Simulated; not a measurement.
# Calculated records

```json
{"subject": "Cr2N(OH)2 MXene monolayer in a perpendicular field", "lattice_ang": [[2.9956, 0.0, 0.0], [-1.4978, 2.5942, 0.0], [0.0, 0.0, 24.4934]], "atoms": [["H", 0.3333, 0.6667, 0.3674], ["O", 0.3333, 0.6667, 0.4072], ["Cr", 0.6667, 0.3333, 0.454], ["N", 0.0, 1.0, 0.5], ["Cr", 0.3333, 0.6667, 0.546], ["O", 0.6667, 0.3333, 0.5928], ["H", 0.6667, 0.3333, 0.6326]], "method": "plane-wave DFT, PBE-D3(BJ), built-in PAW (set soft_1); PAW set soft_1 (and 1 further level or step)", "program": "unnamed code", "settings_of_one_run": "cutoff 420 eV, 18×18×1 k-mesh, smearing width 0.02585 eV, collinear spin, 1 layers, stack Cr2N(OH)2 MXene monolayer, PAW set soft 1, starting moments 0 0.01 2.26 -0.01 2.26 0.01 0 μB", "cost": "4 runs, 9.4 min in all on 2 threads of Intel Xeon Platinum 8375C at 2.90GHz (Ice Lake), shared host (the runs of this entry)", "notes": "In doubt: warnings of the run leave room for a lower electronic state (in some of the runs), so energies may not be the lowest and differences between runs may mislead. The run is spin-polarised, with a total moment of 0.21 μB a cell (absolute 5.77). The program’s warnings: seeded moment not kept, stability check not made and xc potential rough in thin density. There is no gap over 0.03 eV, with or without the field. The program flags that a lower electronic or magnetic state may exist in some of these runs, so differences between them are in doubt. The MXene’s terminations sit over the metal atoms of its far layer; the site over carbon or nitrogen, which some compounds prefer, was not run.", "results": {"gap_without_field": "none", "work_function_upper_face": "2.47 eV", "step_between_the_vacuum_levels": "0.0532 eV", "equivalent_conductor_thickness_atoms_held": "12.3 Å"}}
```

[Logs are printed without paths, hosts, clocks, repeated set-up lines and the standing remarks that a program may print on its own settings, such as how far it seeks lower states.]

[Hosts, paths, dates, database ids (printed as entryN), source tags and the programs' standing remarks are cut or masked in the printed files.]

[Maps of the electrostatic potential energy from the program leave out the sawtooth potential of an applied field or a dipole correction, so their vacuum need not be flat; planar profiles and work functions include it.]
